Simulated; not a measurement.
In doubt: masses and optical values from hybrid runs of this build are listed as unsure (in some of the runs), which bears on the screening that GW takes from such a start.

Two G0W0 runs on BN (honeycomb monolayer).

The cell holds 2 atoms: 1 B and 1 N. Its edges and angles: a = 2.511 Å, b = 2.511 Å, c = 23.200 Å, α = 90.0°, β = 90.0°, γ = 120.0°. Vacuum lies along c.

```xyz
2
Lattice="2.5114 0.0000 0.0000 -1.2557 2.1749 0.0000 0.0000 0.0000 23.2000" Properties=species:S:1:pos:R:3
B     0.0000    1.4499   11.6000
N     1.2557    0.7250   11.6000
```

The structure was relaxed with PBE. The runs that relaxed it are not among those shown.

The first (start PBE, 6×6×1 mesh, 154 empty bands, screening to 66 eV, PAW set soft_1 files; 1 × NVIDIA H100 80GB HBM3 (shared by 6 runs) with 3 threads of AMD EPYC 7R13 (Zen 3), shared host) gave, on its mesh: starting gap 4.66 eV, G0W0 gap 6.31 eV, mean of 1 + 4πα/V (set by the cell height) 1.37, 8.1 s.

Q: The second changes start from PBE to HSE06 and mesh from 6×6×1 to 12×12×1. What does it give?

It gave: starting gap 5.69 eV, G0W0 gap 6.80 eV, mean of 1 + 4πα/V (set by the cell height) 1.30, 47 s. The G0W0 gap moves by +0.49 eV, +1.03 eV from the start and −0.53 eV from the correction.

Limits: not at the basis limit; coarse mesh for a sheet.

[Paths, hosts, dates, memory and timing lines, banners, echoed tables and standing remarks are left out of the program output.]

[Logs are printed without paths, hosts, clocks, repeated set-up lines and the standing remarks that a program may print on its own settings, such as how far it seeks lower states.]

[Runs of the session that timed out or met a known fault of the program may be left out.]

[Cells called generated may have been cut or substituted from an entry of the Crystallography Open Database or the Materials Project.]

[Hosts, paths, dates, database ids (printed as entryN), source tags and the programs' standing remarks are cut or masked in the printed files.]
